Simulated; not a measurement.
Entries from a set of simulations; values are calculated unless marked as measured.

```
! title: The 1T-PtSSe monolayer under a gate
! method: plane-wave DFT, PBE-D3(BJ), built-in PAW (and 1 further level or step)
! program: unnamed code
! settings of one run: cutoff 420 eV, 48×48×1 k-mesh, Fermi-Dirac occupations, smearing width 0.02585 eV, 1 layers, stack 1T-PtSSe monolayer, gates one, above, added electrons 0, PAW set soft 2, distance from the layer to a gate 5 Å
! cost: 12 runs, 20 min in all on 4 threads of Arm Neoverse V1, shared host (the runs of this entry)
! notes: The program’s warnings: xc potential rough in thin density. Spin-orbit coupling is left out, which matters for the bands of elements this heavy.
! gap with uncharged gates: 1.53 eV
! gate voltage at 10×10¹³ holes per cm²: -8.01 V
! Fermi level shift at 10×10¹³ holes per cm²: -0.71 eV
! gate voltage at 10×10¹³ electrons per cm²: +7.79 V
! Fermi level shift at 10×10¹³ electrons per cm²: +0.79 eV
! total capacitance near 8×10¹³ holes per cm²: 2.18 µF/cm²
! mean quantum capacitance near 0.5×10¹³ holes per cm²: 2.3 µF/cm²
CELL_PARAMETERS angstrom
3.62220 0.00000 0.00000
-1.81110 3.13692 0.00000
0.00000 0.00000 34.67203
ATOMIC_POSITIONS crystal
Se 0.66667 0.33333 0.46291
Pt 0.00000 0.00000 0.50195
S 0.33333 0.66667 0.53709
```

[Logs are printed without paths, hosts, clocks, repeated set-up lines and the standing remarks that a program may print on its own settings, such as how far it seeks lower states.]

[Hosts, paths, dates, database ids (printed as entryN), source tags and the programs' standing remarks are cut or masked in the printed files.]

[Maps of the electrostatic potential energy from the program leave out the sawtooth potential of an applied field or a dipole correction, so their vacuum need not be flat; planar profiles and work functions include it.]
